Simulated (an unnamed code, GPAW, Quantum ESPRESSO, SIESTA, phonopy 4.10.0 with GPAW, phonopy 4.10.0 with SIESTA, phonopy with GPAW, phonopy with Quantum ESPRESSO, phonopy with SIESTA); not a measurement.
# Ca3Ti (Pm-3m): modes at Γ in several programs, part 2 of 2

Is this structure of Ca3Ti (Pm-3m) stable at the zone centre, and do the programs agree?

Quantum ESPRESSO 7.5; DFT PBE, scalar-relativistic, plane waves, JTH PAW pseudopotentials (first level; the others are named where they enter).

So far, highest optical zone-centre mode (no LO-TO term) (cm⁻¹): step 5 (from forces to phonons, Quantum ESPRESSO PBE (own cell)) 197.

The structure was built from a prototype and need not be the compound's stable phase.

## 8. Force constants by phonopy, GPAW PBE (own cell)

Level of this step: DFT PBE, scalar-relativistic, plane waves, GPAW PAW setups (phonopy 4.10.0 with GPAW).

phonons.py reads:

```python
import numpy as np
import phonopy

ph = phonopy.load('phonopy_disp.yaml', produce_fc=False, is_nac=False)
f = np.load('forces.npy')
ph.forces = f - f.mean(axis=1, keepdims=True)
ph.produce_force_constants()
ph.symmetrize_force_constants()
ph.run_qpoints([[0, 0, 0]])
print('THz', np.round(ph.qpoints.frequencies[0], 3))
ph.set_irreps([0, 0, 0], degeneracy_tolerance=0.05)
ph.show_irreps()
```

On the command line:

```
python phonons.py
```

Log:

```text
THz [-0.    -0.     0.     3.813  3.813  3.813  4.102  4.102  4.102  5.913
  5.913  5.913]

-------------------------------
  Irreducible representations
-------------------------------
q-point: [0. 0. 0.]
Point group: m-3m
Point group at q-point: m-3m

Original rotation matrices:

     1         2         3         4         5         6
 --------  --------  --------  --------  --------  --------
  1  0  0  -1  0  0   0 -1  0   0  1  0  -1  0  0   1  0  0
  0  1  0   0 -1  0   1  0  0  -1  0  0   0 -1  0   0  1  0
  0  0  1   0  0 -1   0  0  1   0  0 -1   0  0  1   0  0 -1

     7         8         9        10        11        12
 --------  --------  --------  --------  --------  --------
  0  1  0   0 -1  0   1  0  0  -1  0  0   0 -1  0   0  1  0
 -1  0  0   1  0  0   0 -1  0   0  1  0  -1  0  0   1  0  0
  0  0  1   0  0 -1   0  0 -1   0  0  1   0  0 -1   0  0  1

    13        14        15        16        17        18
 --------  --------  --------  --------  --------  --------
 -1  0  0   1  0  0   0  1  0   0 -1  0   0  0  1   0  0 -1
  0  1  0   0 -1  0   1  0  0  -1  0  0   1  0  0  -1  0  0
  0  0 -1   0  0  1   0  0 -1   0  0  1   0  1  0   0 -1  0

    19        20        21        22        23        24
 --------  --------  --------  --------  --------  --------
  0  0  1   0  0 -1   0  0  1   0  0 -1   0  0  1   0  0 -1
  0 -1  0   0  1  0  -1  0  0   1  0  0   0  1  0   0 -1  0
  1  0  0  -1  0  0   0 -1  0   0  1  0  -1  0  0   1  0  0

    25        26        27        28        29        30
 --------  --------  --------  --------  --------  --------
  0  0 -1   0  0  1   0  0 -1   0  0  1   0  0 -1   0  0  1
  1  0  0  -1  0  0   0 -1  0   0  1  0  -1  0  0   1  0  0
  0 -1  0   0  1  0  -1  0  0   1  0  0   0  1  0   0 -1  0

    31        32        33        34        35        36
 --------  --------  --------  --------  --------  --------
  0  0 -1   0  0  1   0  1  0   0 -1  0   1  0  0  -1  0  0
[...]
37        38        39        40        41        42
 --------  --------  --------  --------  --------  --------
[...]
43        44        45        46        47        48
 --------  --------  --------  --------  --------  --------
[...]
Transformation matrix:

 1.000  0.000  0.000
 0.000  1.000  0.000
 0.000  0.000  1.000

Rotation matrices after transformation matrix:

     E         i        C4        S4       C4^2       sgh
 --------  --------  --------  --------  --------  --------
[...]
C4        S4       C4^2       sgh       C2        sgd
 --------  --------  --------  --------  --------  --------
[...]
C4^2       sgh       C2        sgd       C3        S6
 --------  --------  --------  --------  --------  --------
[...]
C2        sgd       C3        S6        C4        S4
 --------  --------  --------  --------  --------  --------
[...]
C3        S6        C2        sgd       C3        S6
 --------  --------  --------  --------  --------  --------
[...]
C4        S4        C3        S6        C4        S4
 --------  --------  --------  --------  --------  --------
[...]
0  1  0   0 -1  0   0  0  1   0  0 -1   0  0  1   0  0 -1
  1  0  0  -1  0  0   1  0  0  -1  0  0   0 -1  0   0  1  0

    C3        S6        C2        sgd       C3        S6
 --------  --------  --------  --------  --------  --------
  0 -1  0   0  1  0  -1  0  0   1  0  0   0 -1  0   0  1  0
  0  0  1   0  0 -1   0  0  1   0  0 -1   0  0 -1   0  0  1
 -1  0  0   1  0  0   0  1  0   0 -1  0   1  0  0  -1  0  0

    C2        sgd       C3        S6        C4        S4
 --------  --------  --------  --------  --------  --------
 -1  0  0   1  0  0   0  1  0   0 -1  0   1  0  0  -1  0  0
  0  0 -1   0  0  1   0  0 -1   0  0  1   0  0 -1   0  0  1
  0 -1  0   0  1  0  -1  0  0   1  0  0   0  1  0   0 -1  0

Character table:

  1 (  -0.000): T1u
    ( 3,   0.0) ( 3, 180.0) ( 1,   0.0) ( 1, 180.0) ( 1, 180.0) ( 1,   0.0)
    ( 1,   0.0) ( 1, 180.0) ( 1, 180.0) ( 1,   0.0) ( 1, 180.0) ( 1,   0.0)
    ( 1, 180.0) ( 1,   0.0) ( 1, 180.0) ( 1,   0.0) ( 0,   0.0) ( 0,   0.0)
    ( 1, 180.0) ( 1,   0.0) ( 0,   0.0) ( 0,   0.0) ( 1,   0.0) ( 1, 180.0)
    ( 0,   0.0) ( 0,   0.0) ( 1, 180.0) ( 1,   0.0) ( 0,   0.0) ( 0,   0.0)
    ( 1,   0.0) ( 1, 180.0) ( 0,   0.0) ( 0,   0.0) ( 1,   0.0) ( 1, 180.0)
    ( 0,   0.0) ( 0,   0.0) ( 1, 180.0) ( 1,   0.0) ( 0,   0.0) ( 0,   0.0)
    ( 1, 180.0) ( 1,   0.0) ( 0,   0.0) ( 0,   0.0) ( 1,   0.0) ( 1, 180.0)

  4 (   3.813): T1u
    ( 3,   0.0) ( 3, 180.0) ( 1,   0.0) ( 1, 180.0) ( 1, 180.0) ( 1,   0.0)
    ( 1,   0.0) ( 1, 180.0) ( 1, 180.0) ( 1,   0.0) ( 1, 180.0) ( 1,   0.0)
    ( 1, 180.0) ( 1,   0.0) ( 1, 180.0) ( 1,   0.0) ( 0,   0.0) ( 0,   0.0)
    ( 1, 180.0) ( 1,   0.0) ( 0,   0.0) ( 0,   0.0) ( 1,   0.0) ( 1, 180.0)
    ( 0,   0.0) ( 0,   0.0) ( 1, 180.0) ( 1,   0.0) ( 0,   0.0) ( 0,   0.0)
    ( 1,   0.0) ( 1, 180.0) ( 0,   0.0) ( 0,   0.0) ( 1,   0.0) ( 1, 180.0)
    ( 0,   0.0) ( 0,   0.0) ( 1, 180.0) ( 1,   0.0) ( 0,   0.0) ( 0,   0.0)
    ( 1, 180.0) ( 1,   0.0) ( 0,   0.0) ( 0,   0.0) ( 1,   0.0) ( 1, 180.0)

  7 (   4.102): T2u
[...]
10 (   5.913): T1u
    ( 3,   0.0) ( 3, 180.0) ( 1,   0.0) ( 1, 180.0) ( 1, 180.0) ( 1,   0.0)
    ( 1,   0.0) ( 1, 180.0) ( 1, 180.0) ( 1,   0.0) ( 1, 180.0) ( 1,   0.0)
    ( 1, 180.0) ( 1,   0.0) ( 1, 180.0) ( 1,   0.0) ( 0,   0.0) ( 0,   0.0)
    ( 1, 180.0) ( 1,   0.0) ( 0,   0.0) ( 0,   0.0) ( 1,   0.0) ( 1, 180.0)
    ( 0,   0.0) ( 0,   0.0) ( 1, 180.0) ( 1,   0.0) ( 0,   0.0) ( 0,   0.0)
    ( 1,   0.0) ( 1, 180.0) ( 0,   0.0) ( 0,   0.0) ( 1,   0.0) ( 1, 180.0)
    ( 0,   0.0) ( 0,   0.0) ( 1, 180.0) ( 1,   0.0) ( 0,   0.0) ( 0,   0.0)
    ( 1, 180.0) ( 1,   0.0) ( 0,   0.0) ( 0,   0.0) ( 1,   0.0) ( 1, 180.0)
```

Worked out from the results:

| Property | Result |
| --- | --- |
| highest optical zone-centre mode (no LO-TO term) | 197.2 cm⁻¹ |
| lowest optical zone-centre mode | 127.2 cm⁻¹ |

No LO-TO term; unit eigenvectors of the mass-weighted matrix. The modes at Γ (shares of kinetic energy by element, %):

```tsv
mode	frequency (cm⁻¹)	symmetry	Ti %	Ca %
1	0.0	T1u	28	72
2	0.0	T1u	28	72
3	0.0	T1u	28	72
4	127.2	T1u	71	29
5	127.2	T1u	71	29
6	127.2	T1u	71	29
7	136.8	T2u	0	100
8	136.8	T2u	0	100
9	136.8	T2u	0	100
10	197.2	T1u	0	100
11	197.2	T1u	0	100
12	197.2	T1u	0	100
```

The highest optical mode goes from 196.9 cm⁻¹ in the first level to 197.2 cm⁻¹, in a cell 0.3 % larger.

## 9. The two compared: Quantum ESPRESSO PBE JTH PAW 40 (own cell) and GPAW PBE 600 (own cell)

Modes are matched by rank at each shared wavevector, so modes of unlike symmetry can be paired where their order differs.

Worked out from the results:

```yaml
root_mean_square_difference: 0.2 cm⁻¹
largest_difference: 0.28 cm⁻¹
```

Mode numbers are those of the first run; the acoustic modes at Γ are left out. Frequencies side by side, by row:

```tsv
q (reciprocal lattice)	mode	Quantum ESPRESSO PBE JTH PAW 40 (own cell) (cm⁻¹)	GPAW PBE 600 (own cell) (cm⁻¹)
0 0 0	4	127.1	127.2
0 0 0	5	127.1	127.2
0 0 0	6	127.1	127.2
0 0 0	7	137	136.8
0 0 0	8	137	136.8
0 0 0	9	137	136.8
0 0 0	10	196.9	197.2
0 0 0	11	196.9	197.2
0 0 0	12	196.9	197.2
```

The largest difference on the solved modes is 0.28 cm⁻¹, 0.14 % of the first level's highest frequency.

## 10. The level's own cell, SIESTA PBE TZP

A level has its own equilibrium cell, which is sought here; levels that aren't relaxed below take the first one's cell. Strictly confined atomic orbitals (TZP) keep the basis small; forces then carry an error of the basis and a ripple from the real-space grid.

This step: DFT PBE, numerical atomic orbitals (TZP), PseudoDojo norm-conserving pseudopotentials converted to PSML (SIESTA 5.4.2).

relax.py reads:

```python
import os
import numpy as np
from ase.io import read, write
from ase.units import Rydberg
from ase.calculators.siesta import Siesta
from ase.calculators.siesta.parameters import Species
from ase.constraints import FixSymmetry
from ase.optimize import BFGS
from ase.filters import FrechetCellFilter

def calculator(label):
    return Siesta(label='siesta', directory=label, command='mpirun -n 4 siesta < PREFIX.fdf > PREFIX.out', xc='PBE', basis_set='TZP',
                  energy_shift=0.01 * Rydberg, mesh_cutoff=800 * Rydberg, spin='non-polarized', pseudo_path=os.path.abspath('pseudo'), symlink_pseudos=True,
                  species=[Species(symbol=e, basis_set='TZP', pseudopotential=e + '.psml') for e in ['Ti', 'Ca']],
                  fdf_arguments={'kgrid.MonkhorstPack': ['8 0 0 0.0', '0 8 0 0.0', '0 0 8 0.0'], 'SCF.DM.Tolerance': 1e-6, 'MaxSCFIterations': 200, 'SCF.MustConverge': True,
                                 'ElectronicTemperature': '0.1 eV', 'SCF.Mixer.Weight': 0.2, 'SCF.Mixer.History': 8, 'Diag.ParallelOverK': True,
                                 'Grid.CellSampling': ['0.5 0.5 0.0', '0.5 0.0 0.5', '0.0 0.5 0.5']})

atoms = read('POSCAR')
atoms.set_constraint(FixSymmetry(atoms, symprec=1e-3))
atoms.calc = calculator('relax')
opt = BFGS(FrechetCellFilter(atoms), trajectory='relax.traj')
if not opt.run(fmax=0.002, steps=80):
    raise RuntimeError('relaxation not converged')
print('cell', atoms.cell.cellpar().round(4), 'volume per atom', round(atoms.get_volume() / len(atoms), 4))
```

POSCAR reads:

```
Ti Ca
 1.0000000000000000
     5.1197540000000004    0.0000000000000000    0.0000000000000000
     0.0000000000000000    5.1197540000000004    0.0000000000000000
     0.0000000000000000    0.0000000000000000    5.1197540000000004
 Ti  Ca 
   1   3
Direct
  0.0000000000000000  0.0000000000000000  0.0000000000000000
  0.0000000000000000  0.5000000000000000  0.5000000000000000
  0.5000000000000000  0.0000000000000000  0.5000000000000000
  0.5000000000000000  0.5000000000000000  0.0000000000000000
```

On the command line:

```
python relax.py
```

Log:

```text
[clock times left out]
Step          Energy          fmax
BFGS:    0    -4768.010122        1.251689
BFGS:    1    -4768.074172        1.137003
BFGS:    2    -4768.403849        0.145325
BFGS:    3    -4768.410178        0.018599
BFGS:    4    -4768.410284        0.000656
cell [ 5.4159  5.4159  5.4159 90.     90.     90.    ] volume per atom 39.7153
```

The steps of the relaxation:

```tsv
step	energy less that of the first step (eV)	volume (Å³)
1	0.0000	134.20
2	-0.0640	136.01
3	-0.3937	155.35
4	-0.4001	158.41
5	-0.4002	158.86
```

```tsv
conventional cell, symmetrised	before	after	change
a (Å)	5.120	5.416	+5.8 %
b (Å)	5.120	5.416	+5.8 %
c (Å)	5.120	5.416	+5.8 %
volume (Å³/atom)	33.55	39.72	+18.4 %
```

The relaxed structure:

```
CELL_PARAMETERS angstrom
5.41593 0.00000 0.00000
0.00000 5.41593 0.00000
0.00000 0.00000 5.41593
ATOMIC_POSITIONS crystal
Ti 0.00000 0.00000 0.00000
Ca 0.00000 0.50000 0.50000
Ca 0.50000 0.00000 0.50000
Ca 0.50000 0.50000 0.00000
```

Numbers from this step:

```yaml
volume_per_atom: 39.72 Å³
```

Its volume is 18.4 % above that of the first level, more than one functional should allow: the basis or the potentials of one of the two are at fault.

## 11. Forces on displaced atoms, SIESTA PBE TZP (own cell)

forces.py reads:

```python
import os
import numpy as np
from ase.io import read, write
from ase.units import Rydberg
from ase.calculators.siesta import Siesta
from ase.calculators.siesta.parameters import Species
from glob import glob

def calculator(label):
    return Siesta(label='siesta', directory=label, command='mpirun -n 4 siesta < PREFIX.fdf > PREFIX.out', xc='PBE', basis_set='TZP',
                  energy_shift=0.01 * Rydberg, mesh_cutoff=800 * Rydberg, spin='non-polarized', pseudo_path=os.path.abspath('pseudo'), symlink_pseudos=True,
                  species=[Species(symbol=e, basis_set='TZP', pseudopotential=e + '.psml') for e in ['Ti', 'Ca']],
                  fdf_arguments={'kgrid.MonkhorstPack': ['8 0 0 0.0', '0 8 0 0.0', '0 0 8 0.0'], 'SCF.DM.Tolerance': 1e-6, 'MaxSCFIterations': 200, 'SCF.MustConverge': True,
                                 'ElectronicTemperature': '0.1 eV', 'SCF.Mixer.Weight': 0.2, 'SCF.Mixer.History': 8, 'Diag.ParallelOverK': True,
                                 'Grid.CellSampling': ['0.5 0.5 0.0', '0.5 0.0 0.5', '0.0 0.5 0.5']})

forces = []
for name in sorted(glob('POSCAR-*')):
    atoms = read(name, format='vasp')
    atoms.calc = calculator(name.replace('POSCAR', 'disp'))
    forces.append(atoms.get_forces())
    print(name, 'energy', round(atoms.get_potential_energy(), 6), 'eV  largest force', round(float(abs(forces[-1]).max()), 5), 'eV/A', flush=True)
np.save('forces.npy', np.array(forces))
```

POSCAR reads:

```
Ti Ca
 1.0000000000000000
     5.4159257000000007    0.0000000000000000    0.0000000000000000
     0.0000000000000000    5.4159257000000007    0.0000000000000000
     0.0000000000000000    0.0000000000000000    5.4159257000000007
 Ti  Ca 
   1   3
Direct
  0.0000000000000000  0.0000000000000000  0.0000000000000000
  0.0000000000000000  0.5000000000000000  0.5000000000000000
  0.5000000000000000  0.0000000000000000  0.5000000000000000
  0.5000000000000000  0.5000000000000000  0.0000000000000000
```

displace.py reads:

```python
import phonopy
from phonopy.interface.calculator import read_crystal_structure, write_supercells_with_displacements

cell, info = read_crystal_structure('POSCAR', interface_mode='vasp')
ph = phonopy.Phonopy(cell, supercell_matrix=[1, 1, 1], primitive_matrix='P')
ph.generate_displacements(distance=0.03)
write_supercells_with_displacements('vasp', ph.supercell, ph.supercells_with_displacements)
ph.save('phonopy_disp.yaml')
print(len(ph.supercells_with_displacements), 'displaced supercells of', len(ph.supercell), 'atoms')
```

On the command line:

```
python displace.py
python forces.py
```

Log:

```text
POSCAR-001 energy -4768.166523 eV  largest force 0.0703 eV/A
POSCAR-002 energy -4768.165968 eV  largest force 0.09156 eV/A
```

Worked out from the results:

| Quantity | Value |
| --- | --- |
| net force left over, by displaced cell | 8.00e-5, 2.70e-4 eV/Å |

The largest force components lie between 0.070 and 0.092 eV/Å.

## 12. Force constants by phonopy, SIESTA PBE TZP (own cell)

phonons.py is that of step 8.

On the command line:

```
python phonons.py
```

Log:

```text
THz [-0.    -0.     0.     4.036  4.036  4.036  4.119  4.119  4.119  6.321
  6.321  6.321]

-------------------------------
  Irreducible representations
-------------------------------
q-point: [0. 0. 0.]
Point group: m-3m
Point group at q-point: m-3m

Original rotation matrices:

     1         2         3         4         5         6
 --------  --------  --------  --------  --------  --------
  1  0  0  -1  0  0   0 -1  0   0  1  0  -1  0  0   1  0  0
  0  1  0   0 -1  0   1  0  0  -1  0  0   0 -1  0   0  1  0
  0  0  1   0  0 -1   0  0  1   0  0 -1   0  0  1   0  0 -1

     7         8         9        10        11        12
 --------  --------  --------  --------  --------  --------
[...]
13        14        15        16        17        18
 --------  --------  --------  --------  --------  --------
[...]
37        38        39        40        41        42
[...]
43        44        45        46        47        48
[...]
Transformation matrix:

 1.000  0.000  0.000
 0.000  1.000  0.000
 0.000  0.000  1.000
[...]
C4^2       sgh       C2        sgd       C3        S6
[...]
C2        sgd       C3        S6        C4        S4
[...]
C3        S6        C2        sgd       C3        S6
[...]
C4        S4        C3        S6        C4        S4
[...]
C3        S6        C2        sgd       C3        S6
 --------  --------  --------  --------  --------  --------
[...]
C2        sgd       C3        S6        C4        S4
 --------  --------  --------  --------  --------  --------
[...]
0  0 -1   0  0  1   0  0 -1   0  0  1   0  0 -1   0  0  1
  0 -1  0   0  1  0  -1  0  0   1  0  0   0  1  0   0 -1  0

Character table:

  1 (  -0.000): T1u
    ( 3,   0.0) ( 3, 180.0) ( 1,   0.0) ( 1, 180.0) ( 1, 180.0) ( 1,   0.0)
    ( 1,   0.0) ( 1, 180.0) ( 1, 180.0) ( 1,   0.0) ( 1, 180.0) ( 1,   0.0)
    ( 1, 180.0) ( 1,   0.0) ( 1, 180.0) ( 1,   0.0) ( 0,   0.0) ( 0,   0.0)
[...]
4 (   4.036): T1u
[...]
7 (   4.119): T2u
[...]
10 (   6.321): T1u
[...]
( 0,   0.0) ( 0,   0.0) ( 1, 180.0) ( 1,   0.0) ( 0,   0.0) ( 0,   0.0)
    ( 1, 180.0) ( 1,   0.0) ( 0,   0.0) ( 0,   0.0) ( 1,   0.0) ( 1, 180.0)
```

Worked out from the results:

| Quantity | Value |
| --- | --- |
| highest optical zone-centre mode (no LO-TO term) | 210.8 cm⁻¹ |
| lowest optical zone-centre mode | 134.6 cm⁻¹ |

No LO-TO term; unit eigenvectors of the mass-weighted matrix. Modes at Γ, with each element's share of the kinetic energy:

```tsv
mode	frequency (cm⁻¹)	symmetry	Ti %	Ca %
1	0.0	T1u	28	72
2	0.0	T1u	28	72
3	0.0	T1u	28	72
4	134.6	T1u	70	30
5	134.6	T1u	70	30
6	134.6	T1u	70	30
7	137.4	T2u	0	100
8	137.4	T2u	0	100
9	137.4	T2u	0	100
10	210.8	T1u	1	99
11	210.8	T1u	1	99
12	210.8	T1u	1	99
```

The highest optical mode goes from 197 cm⁻¹ in the first level to 211 cm⁻¹, in a cell 18.4 % larger.

## 13. The two compared: Quantum ESPRESSO PBE JTH PAW 40 (own cell) and SIESTA PBE TZP (own cell)

Worked out from the results:

* root-mean-square difference: 9.13 cm⁻¹
* largest difference: 13.89 cm⁻¹

Optical modes, paired by symmetry label. Frequencies side by side, by row:

```tsv
q (reciprocal lattice)	mode	Quantum ESPRESSO PBE JTH PAW 40 (own cell) (cm⁻¹)	SIESTA PBE TZP (own cell) (cm⁻¹)
0 0 0	4	127.1	134.6
0 0 0	5	127.1	134.6
0 0 0	6	127.1	134.6
0 0 0	7	137	137.4
0 0 0	8	137	137.4
0 0 0	9	137	137.4
0 0 0	10	196.9	210.8
0 0 0	11	196.9	210.8
0 0 0	12	196.9	210.8
```

The largest difference on the solved modes is 13.9 cm⁻¹, 7.1 % of the first level's highest frequency, on a mode that goes from 197 to 211 cm⁻¹.

## 14. All levels side by side

Results are set side by side.

Optical modes at the zone centre, no LO-TO term. Levels:

```tsv
level	volume (Å³/atom)	highest (cm⁻¹)	median (cm⁻¹)	lowest optical (cm⁻¹)	imaginary modes
Quantum ESPRESSO PBE JTH PAW 40 (own cell)	33.55	196.9	137	127.1	0
GPAW PBE 600 (own cell)	33.63	197.2	136.8	127.2	0
SIESTA PBE TZP (own cell)	39.72	210.8	137.4	134.6	0
```

The highest mode spans 196.9 to 210.8 cm⁻¹ over the rows.

## 15. Results

| Property | Result |
| --- | --- |
| space group after relaxation | Pm-3m |
| highest and lowest optical mode, Quantum ESPRESSO PBE JTH PAW 40 (own cell) | 197 and 127 cm⁻¹ |
| highest and lowest optical mode, GPAW PBE 600 (own cell) | 197 and 127 cm⁻¹ |
| highest and lowest optical mode, SIESTA PBE TZP (own cell) | 211 and 135 cm⁻¹ |
| highest optical zone-centre mode (no LO-TO term) (first level) | 196.9 cm⁻¹ |

With Quantum ESPRESSO PBE the optical modes of Ca3Ti at the zone centre run from 127 to 197 cm⁻¹, so it is stable at Γ. Each in its own relaxed cell, GPAW PBE 600 misses Quantum ESPRESSO PBE JTH PAW 40 by 0.10 %, and SIESTA PBE TZP, the farthest, misses it by 4.6 % of its highest frequency (root mean square). GPAW PBE 600 (own cell) and SIESTA PBE TZP (own cell) stand 4.6 % apart by the same measure. The cell of SIESTA PBE TZP differs by 18.4 % in volume, so its closeness in frequency holds a cancellation. Where modes are paired by rank, a crossing of modes can hide larger changes than these shares show. No row of the table has an imaginary mode at the zone centre; other wavevectors were not solved. These are harmonic frequencies at zero temperature: anharmonic shifts and linewidths and thermal expansion are left out. In a metal the frequencies hang on the k mesh and the smearing, most of all near Kohn anomalies. The structure is a hypothetical one, built on a prototype. The electrons are smeared by 0.1 eV in the forces, which acts like an electron temperature; in a metal or semimetal, modes can move by several per cent with it and with the k mesh.

[Host names and launcher messages were left out of these logs when they were recorded.]

[Logs are printed without paths, hosts, clocks, repeated set-up lines and the standing remarks that a program may print on its own settings, such as how far it seeks lower states.]

[Hosts, paths, dates, database ids (printed as entryN), source tags and the programs' standing remarks are cut or masked in the printed files.]
